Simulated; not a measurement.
```
! title: MgS(001) slab, 2 layers: relaxing the cell for a phonon run
! method: DFT PBE, scalar-relativistic, plane waves, PAW
! program: unnamed code
! settings of one run: cutoff 420 eV, 8×8×1 k-mesh, fixed occupations
! cost: 4 runs, 14 s in all on 8 threads of Arm Neoverse V1, shared host (the runs of this entry)
! notes: Values taken over the cell’s volume include its vacuum. The starting cell was built on a prototype and not taken from a measurement.
! space group after relaxation (within 0.01 Å): P4/nmm
! lattice constant a: 3.588 Å
! lattice constant b: 3.588 Å
! area per atom: 3.22 Å²
! gap on the k-mesh: 3.37 eV
CELL_PARAMETERS angstrom
2.53741 2.53741 0.00000
-2.53741 2.53741 0.00000
0.00000 0.00000 28.99998
ATOMIC_POSITIONS crystal
Mg 0.00000 0.00000 0.23029
Mg 0.50000 0.50000 0.30765
S 0.50000 0.50000 0.21920
S 0.00000 0.00000 0.31873
```

[Logs are printed without paths, hosts, clocks, repeated set-up lines and the standing remarks that a program may print on its own settings, such as how far it seeks lower states.]

[Hosts, paths, dates, database ids (printed as entryN), source tags and the programs' standing remarks are cut or masked in the printed files.]
